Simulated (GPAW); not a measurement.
# Collinear magnetic orders of MnGa5P6 (GaP24x311 Mn2 nn) with GPAW, part 2 of 2

Aim: find out whether MnGa5P6 (GaP24x311 Mn2 nn) carries moments, and which collinear order costs least.

GPAW 26.7.0; PBE with U = 4 eV on Mn d; plane waves with GPAW's PAW setups, scalar-relativistic.

So far. Step 2 (Run 1 (ferro ++)): After 32 cycles the largest moment stands at 4.12 μB.

## 3. Order 2, typed as antiferro +-

Reversing part of the moments tests the sign of the couplings between them.

File order2.py:

```python
import json
import numpy as np
from ase import Atoms
from ase.parallel import paropen, parprint
from gpaw import GPAW

atoms = Atoms(['Mn', 'P', 'Ga', 'P', 'Ga', 'P', 'Ga', 'P', 'Ga', 'P', 'Ga', 'P', 'Ga', 'P', 'Ga', 'P', 'Ga', 'P', 'Ga', 'P', 'Mn', 'P', 'Ga', 'P'],
    cell=[[16.353, 0.0, 0.0],
         [0.0, 5.451, 0.0],
         [0.0, 0.0, 5.451]],
    scaled_positions=[[0.0, 0.0, 0.0],
         [0.083333, 0.25, 0.25],
         [0.0, 0.5, 0.5],
         [0.083333, 0.75, 0.75],
         [0.166667, 0.0, 0.5],
         [0.25, 0.25, 0.75],
         [0.166667, 0.5, 0.0],
         [0.25, 0.75, 0.25],
         [0.333333, 0.0, 0.0],
         [0.416667, 0.25, 0.25],
         [0.333333, 0.5, 0.5],
         [0.416667, 0.75, 0.75],
         [0.5, 0.0, 0.5],
         [0.583333, 0.25, 0.75],
         [0.5, 0.5, 0.0],
         [0.583333, 0.75, 0.25],
         [0.666667, 0.0, 0.0],
         [0.75, 0.25, 0.25],
         [0.666667, 0.5, 0.5],
         [0.75, 0.75, 0.75],
         [0.833333, 0.0, 0.5],
         [0.916667, 0.25, 0.75],
         [0.833333, 0.5, 0.0],
         [0.916667, 0.75, 0.25]],
    pbc=True,
    magmoms=[4.5, 0.0, 0.0, 0.0, 0.0, 0.0, 0.0, 0.0, 0.0, 0.0, 0.0, 0.0, 0.0, 0.0, 0.0, 0.0, 0.0, 0.0, 0.0, 0.0, -4.5, 0.0, 0.0, 0.0])
atoms.calc = GPAW(mode={'name': 'pw', 'ecut': 450},
    xc='PBE',
    kpts={'size': (2, 5, 5), 'gamma': True},
    occupations={'name': 'fermi-dirac', 'width': 0.05},
    convergence={'density': 1e-05, 'energy': 1e-05},
    maxiter=200,
    mixer={'name': 'pulay', 'beta': 0.05, 'nmaxold': 6, 'weight': 50},
    setups={'Mn': ':d,4.0'},
    symmetry={'tolerance': 1e-4},
    txt='order2.txt')
e = atoms.get_potential_energy(force_consistent=True)
res = {'free_energy': e, 'energy_sigma0': atoms.get_potential_energy(), 'fermi_energy': atoms.calc.get_fermi_level()}
res['moments'] = atoms.get_magnetic_moments().tolist()
res['total'] = atoms.get_magnetic_moment()
parprint('site moments (muB):', np.round(res['moments'], 3))
parprint(f"total moment: {res['total']:.3f} muB")
parprint(f'free energy: {e:.6f} eV')
atoms.calc.write('order2.gpw')
with paropen('results.json', 'w') as f:
    json.dump(res, f)
```

Started as:

```sh
$ OMP_NUM_THREADS=1 mpirun -n 4 gpaw python order2.py > order2.log
```

Numbers of over 12 decimals in the logs are rounded to 6 here.

Log:

```text
site moments (muB): [ 4.138e+00 -6.900e-02  5.000e-03 -6.900e-02  9.000e-03 -9.000e-03
  1.000e-02 -9.000e-03  1.000e-03  0.000e+00 -0.000e+00  0.000e+00
 -1.000e-03  9.000e-03  0.000e+00  9.000e-03 -9.000e-03  6.900e-02
 -1.000e-02  6.900e-02 -4.138e+00 -0.000e+00 -5.000e-03 -0.000e+00]
total moment: -0.000 muB
free energy: -116.515708 eV

--- order2.txt ---
Input parameters:
  mode=PW(ecut=450),
  convergence={'density': 1e-05, 'energy': 1e-05},
  kpts=MonkhorstPack(size=(2, 5, 5), gamma=True),
  maxiter=200,
  mixer=Pulay(name='pulay', nmaxold=6, beta=0.05, weight=50, sigma=0.015, g_ss=None),
  occupations=Occupations(name='fermi-dirac', width=0.05),
  setups={'Mn': ':d,4.0'},
  symmetry=Symmetry(tolerance=0.0001),
  xc=XC(name='PBE')

Diagonalizing LCAO Hamiltonian
Converting LCAO to pw mode
    .---------------------------------------.
   /|                                       |
  / |  P            P            P          |
 *  |                                       |
 |  |       P            P            P     |
 |Ga|           Ga           Ga             |
 |  |        P             P            P   |
 |  .P--Ga--------P--Ga---------P-Mn--------.
 | /                                       /
 |/      Ga            Ga           Ga    /
 Mn-----------Ga------------Ga-----------*

Atoms  # Å, Bohr magnetons
|    | symbol |         x |        y |        z |    initial magnetic moments |
|----|--------|-----------|----------|----------|-----------------------------|
|  0 |     Mn |  0.000000 | 0.000000 | 0.000000 | ( 0.0000,  0.0000,  4.5000) |
|  1 |      P |  1.362745 | 1.362750 | 1.362750 | ( 0.0000,  0.0000,  0.0000) |
|  2 |     Ga |  0.000000 | 2.725500 | 2.725500 | ( 0.0000,  0.0000,  0.0000) |
|  3 |      P |  1.362745 | 4.088250 | 4.088250 | ( 0.0000,  0.0000,  0.0000) |
|  4 |     Ga |  2.725505 | 0.000000 | 2.725500 | ( 0.0000,  0.0000,  0.0000) |
|  5 |      P |  4.088250 | 1.362750 | 4.088250 | ( 0.0000,  0.0000,  0.0000) |
|  6 |     Ga |  2.725505 | 2.725500 | 0.000000 | ( 0.0000,  0.0000,  0.0000) |
|  7 |      P |  4.088250 | 4.088250 | 1.362750 | ( 0.0000,  0.0000,  0.0000) |
|  8 |     Ga |  5.450995 | 0.000000 | 0.000000 | ( 0.0000,  0.0000,  0.0000) |
|  9 |      P |  6.813755 | 1.362750 | 1.362750 | ( 0.0000,  0.0000,  0.0000) |
| 10 |     Ga |  5.450995 | 2.725500 | 2.725500 | ( 0.0000,  0.0000,  0.0000) |
| 11 |      P |  6.813755 | 4.088250 | 4.088250 | ( 0.0000,  0.0000,  0.0000) |
| 12 |     Ga |  8.176500 | 0.000000 | 2.725500 | ( 0.0000,  0.0000,  0.0000) |
| 13 |      P |  9.539245 | 1.362750 | 4.088250 | ( 0.0000,  0.0000,  0.0000) |
| 14 |     Ga |  8.176500 | 2.725500 | 0.000000 | ( 0.0000,  0.0000,  0.0000) |
| 15 |      P |  9.539245 | 4.088250 | 1.362750 | ( 0.0000,  0.0000,  0.0000) |
| 16 |     Ga | 10.902005 | 0.000000 | 0.000000 | ( 0.0000,  0.0000,  0.0000) |
| 17 |      P | 12.264750 | 1.362750 | 1.362750 | ( 0.0000,  0.0000,  0.0000) |
| 18 |     Ga | 10.902005 | 2.725500 | 2.725500 | ( 0.0000,  0.0000,  0.0000) |
| 19 |      P | 12.264750 | 4.088250 | 4.088250 | ( 0.0000,  0.0000,  0.0000) |
| 20 |     Mn | 13.627495 | 0.000000 | 2.725500 | ( 0.0000,  0.0000, -4.5000) |
| 21 |      P | 14.990255 | 1.362750 | 4.088250 | ( 0.0000,  0.0000,  0.0000) |
| 22 |     Ga | 13.627495 | 2.725500 | 0.000000 | ( 0.0000,  0.0000,  0.0000) |
| 23 |      P | 14.990255 | 4.088250 | 1.362750 | ( 0.0000,  0.0000,  0.0000) |

Unit cell  # Å
| periodic |         x |        y |        z |   lengths |    angles |
|----------|-----------|----------|----------|-----------|-----------|
|      yes | 16.353000 | 0.000000 | 0.000000 | 16.353000 | 90.000000 |
|      yes |  0.000000 | 5.451000 | 0.000000 |  5.451000 | 90.000000 |
|      yes |  0.000000 | 0.000000 | 5.451000 |  5.451000 | 90.000000 |

Number of symmetries: 2

BZ-sampling:
  Number of BZ points: 50
  Number of IBZ points: 26

  Monkhorst-Pack size: [2, 5, 5]
  Monkhorst-Pack shift: [0.25, 0.0, 0.0]

Plane wave coefficients: 10581
Cutoff: 450.000000 eV

Spin-components: 2 (collinear spins)
Bands:           76
Projectors:      122
Spin-degeneracy: 1
Datatype:        complex128

Parallelization:
  kpt:    4
  domain: 1
  band:   1

Density:
  Valence electrons: 120.0
  Components: 2
  Grid points: [81 27 27]
  Charge: 0.0  # |e|

Potential:
  Grid points: [81 27 27]

[... setups left out ...]
Reference energy: -703509.855339  # eV

eigensolver:
  PPCG
  Converge bands: occupied
  niter=2

density mixing:
  Pulay-Mixer
  Linear mixing parameters: 0.05
  Old densities: 6
  Fourier metric: weight=50, sigma=0.015

occupation numbers:
  Fermi-Dirac:
    width: 0.0500  # eV

poisson solver:
  ecut: 3600.000000  # eV

xc functional:
  name: PBE with 2 nearest neighbor stencil

convergence criteria:
- Maximum integral of absolute [dens]ity change: 1e-05 electrons / valence electron
- Maximum [total energy] change in last 3 cyles: 1e-05 eV / valence electron
- Maximum integral of absolute [eigenst]ate change: 4e-08 eV^2 / valence electron
maximum number of iterations: 200

SCF iterations
|iter     |      energy | eigst |  dens |  magmom |
|---------|-------------|-------|-------|---------|
|iter:   1|       0s | -118.134477 | +0.17 |       |  -0.0000|
|iter:   2|      17s | -117.944433 | -1.09 | -0.89 |  -0.0000|
|iter:   3|      34s | -116.838067 | -1.45 | -0.93 |  +0.0000|
|iter:   4|      51s | -116.571527 | -1.01 | -1.07 |  -0.0000|
|iter:   5|      67s | -116.442246 | -2.21 | -1.41 |  -0.0000|
|iter:   6|      84s | -116.600066 | -1.88 | -1.42 |  -0.0000|
|iter:   7|     100s | -116.530483 | -2.69 | -1.73 |  -0.0000|
|iter:   8|     115s | -116.486771 | -2.17 | -1.75 |  -0.0000|
|iter:   9|     131s | -116.485351 | -3.61 | -2.37 |  -0.0000|
|iter:  10|     145s | -116.484216 | -3.93 | -2.39 |  -0.0000|
[... 14 iterations left out ...]
|iter:  25|     386s | -116.486656c| -7.00 | -3.89 |  -0.0000|
|iter:  26|     395s | -116.486656c| -7.90c| -4.10 |  -0.0000|
|iter:  27|     412s | -116.486655c| -7.88c| -4.11 |  -0.0000|
|iter:  28|     421s | -116.486655c| -7.93c| -4.09 |  -0.0000|
|iter:  29|     436s | -116.486659c| -6.95 | -4.13 |  -0.0000|
|iter:  30|     444s | -116.486659c| -7.88c| -4.68 |  -0.0000|
|iter:  31|     452s | -116.486659c| -7.91c| -4.70 |  -0.0000|
|iter:  32|     460s | -116.486660c| -7.93c| -4.89 |  -0.0000|
|iter:  33|     468s | -116.486660c| -8.10c| -4.99 |  -0.0000|
|iter:  34|     477s | -116.486660c| -8.24c| -5.14c|  -0.0000|

Converged in 34 steps
Energy contributions relative to reference atoms: (reference = -703509.855339)

Energy contributions:
  Kinetic:         302.749787
  Coulomb:        -264.711737
  Zero:              0.319733
  External:          0.000000
  Xc:             -154.815396
  Entropy:          -0.058096
  Spinorbit:         0.000000
  ----------------------------
  Free energy:    -116.515708
  Extrapolated:   -116.486660

dipole moment: (-78.540885, -79.933486, -81.641531)  # |e|*Ang

Total magnetic moment: (0.000000, 0.000000, -0.000036)

Local magnetic moments
|        x |        y |         z |
|----------|----------|-----------|
| 0.000000 | 0.000000 |  4.137550 |  # Mn   0
| 0.000000 | 0.000000 | -0.068626 |  # P    1
| 0.000000 | 0.000000 |  0.005159 |  # Ga   2
| 0.000000 | 0.000000 | -0.068626 |  # P    3
| 0.000000 | 0.000000 |  0.008998 |  # Ga   4
| 0.000000 | 0.000000 | -0.009090 |  # P    5
| 0.000000 | 0.000000 |  0.010402 |  # Ga   6
| 0.000000 | 0.000000 | -0.009090 |  # P    7
| 0.000000 | 0.000000 |  0.001353 |  # Ga   8
| 0.000000 | 0.000000 |  0.000000 |  # P    9
| 0.000000 | 0.000000 | -0.000228 |  # Ga  10
| 0.000000 | 0.000000 |  0.000000 |  # P   11
[...]
| 0.000000 | 0.000000 | -0.008998 |  # Ga  16
| 0.000000 | 0.000000 |  0.068623 |  # P   17
| 0.000000 | 0.000000 | -0.010402 |  # Ga  18
| 0.000000 | 0.000000 |  0.068623 |  # P   19
| 0.000000 | 0.000000 | -4.137564 |  # Mn  20
| 0.000000 | 0.000000 | -0.000002 |  # P   21
| 0.000000 | 0.000000 | -0.005159 |  # Ga  22
| 0.000000 | 0.000000 | -0.000002 |  # P   23

Fermi level: 4.748
Eigenvalues  # (at kpt = [0.000, 0.000, 0.000])
| band index |      eig [eV] | occ [0-1] |      eig [eV] | occ [0-1] |
|------------|---------------|-----------|---------------|-----------|
|          0 |       -76.181 |     1.000 |       -76.181 |     1.000 |
|        ... |               |           |               |           |
|         50 |         2.856 |     1.000 |         2.856 |     1.000 |
|         51 |         3.117 |     1.000 |         3.117 |     1.000 |
|         52 |         3.252 |     1.000 |         3.252 |     1.000 |
|         53 |         3.503 |     1.000 |         3.503 |     1.000 |
|         54 |         3.801 |     1.000 |         3.801 |     1.000 |
|         55 |         3.912 |     1.000 |         3.912 |     1.000 |
|         56 |         4.267 |     1.000 |         4.267 |     1.000 |
|         57 |         4.329 |     1.000 |         4.329 |     1.000 |
|         58 |         4.990 |     0.008 |         4.990 |     0.008 |
|         59 |         5.125 |     0.001 |         5.125 |     0.001 |
|         60 |         5.212 |     0.000 |         5.212 |     0.000 |
|         61 |         6.410 |     0.000 |         6.410 |     0.000 |
|         62 |         6.565 |     0.000 |         6.565 |     0.000 |
|         63 |         6.594 |     0.000 |         6.594 |     0.000 |
|         64 |         6.632 |     0.000 |         6.632 |     0.000 |
|         65 |         6.688 |     0.000 |         6.688 |     0.000 |
|        ... |               |           |               |           |
|         75 |         8.090 |     0.000 |         8.090 |     0.000 |

No gap
No difference between direct/indirect transitions
```

The job ended after 8.4 min (4 MPI ranks of Intel Xeon Platinum 8488C (Sapphire Rapids), shared host; peak memory 2.2 GiB; 33 min of CPU time).

Spin moment in the augmentation sphere by atom:

```
atom  spin moment in the augmentation sphere (μB)
 Mn1                                         4.14
  P2                                        -0.07
 Ga3                                         0.01
  P4                                        -0.07
 Ga5                                         0.01
  P6                                        -0.01
 Ga7                                         0.01
  P8                                        -0.01
 Ga9                                         0.00
 P10                                         0.00
Ga11                                         0.00
 P12                                         0.00
Ga13                                         0.00
 P14                                         0.01
Ga15                                         0.00
 P16                                         0.01
Ga17                                        -0.01
 P18                                         0.07
Ga19                                        -0.01
 P20                                         0.07
Mn21                                        -4.14
 P22                                         0.00
Ga23                                        -0.01
 P24                                         0.00
```

Numbers from this step:

```yaml
magnetization: 0 μB
final_state: antiferromagnetic
```

It lies 177 meV a seeded atom over the first start, and its largest moment is 4.14 μB against 4.12 μB.

## 4. Ranking

These are free energies at a smearing of 0.05 eV, so its entropy term is in the differences. They are divided by the number of seeded atoms, so that cells of unlike size compare.

Orders:

```
       start        final state  typed order kept  energy over the lowest (meV a seeded atom)  largest site moment (μB)  net moment (μB a primitive cell)  mesh matched  CPU time (s)
    ferro ++      ferromagnetic               yes                                           0                     4.125                             8.001           yes          2088
antiferro +-  antiferromagnetic               yes                                       177.3                     4.138                                 0           yes          2008
```

## 5. What came out

```
lowest state found  : ferromagnetic (typed ferro ++)
largest site moment : 4.12 μB
next state          : antiferromagnetic, 177 meV a seeded atom higher
```

In words: The lowest state found is ferromagnetic, reached from the start ferro ++, with moments up to 4.12 μB. The next state costs 177 meV a seeded atom. This is the lowest of 2 finished starts, no proof of the ground state.

[Logs and program files are shortened in this print: banners, set-up blocks, solver, clock and traceback lines can be left out without a mark of their own.]

[Logs are printed without paths, hosts, clocks, repeated set-up lines and the standing remarks that a program may print on its own settings, such as how far it seeks lower states.]

[Hosts, paths, dates, database ids (printed as entryN), source tags and the programs' standing remarks are cut or masked in the printed files.]

[Where a cell is said to come from a database of computed structures, the database is the Materials Project.]
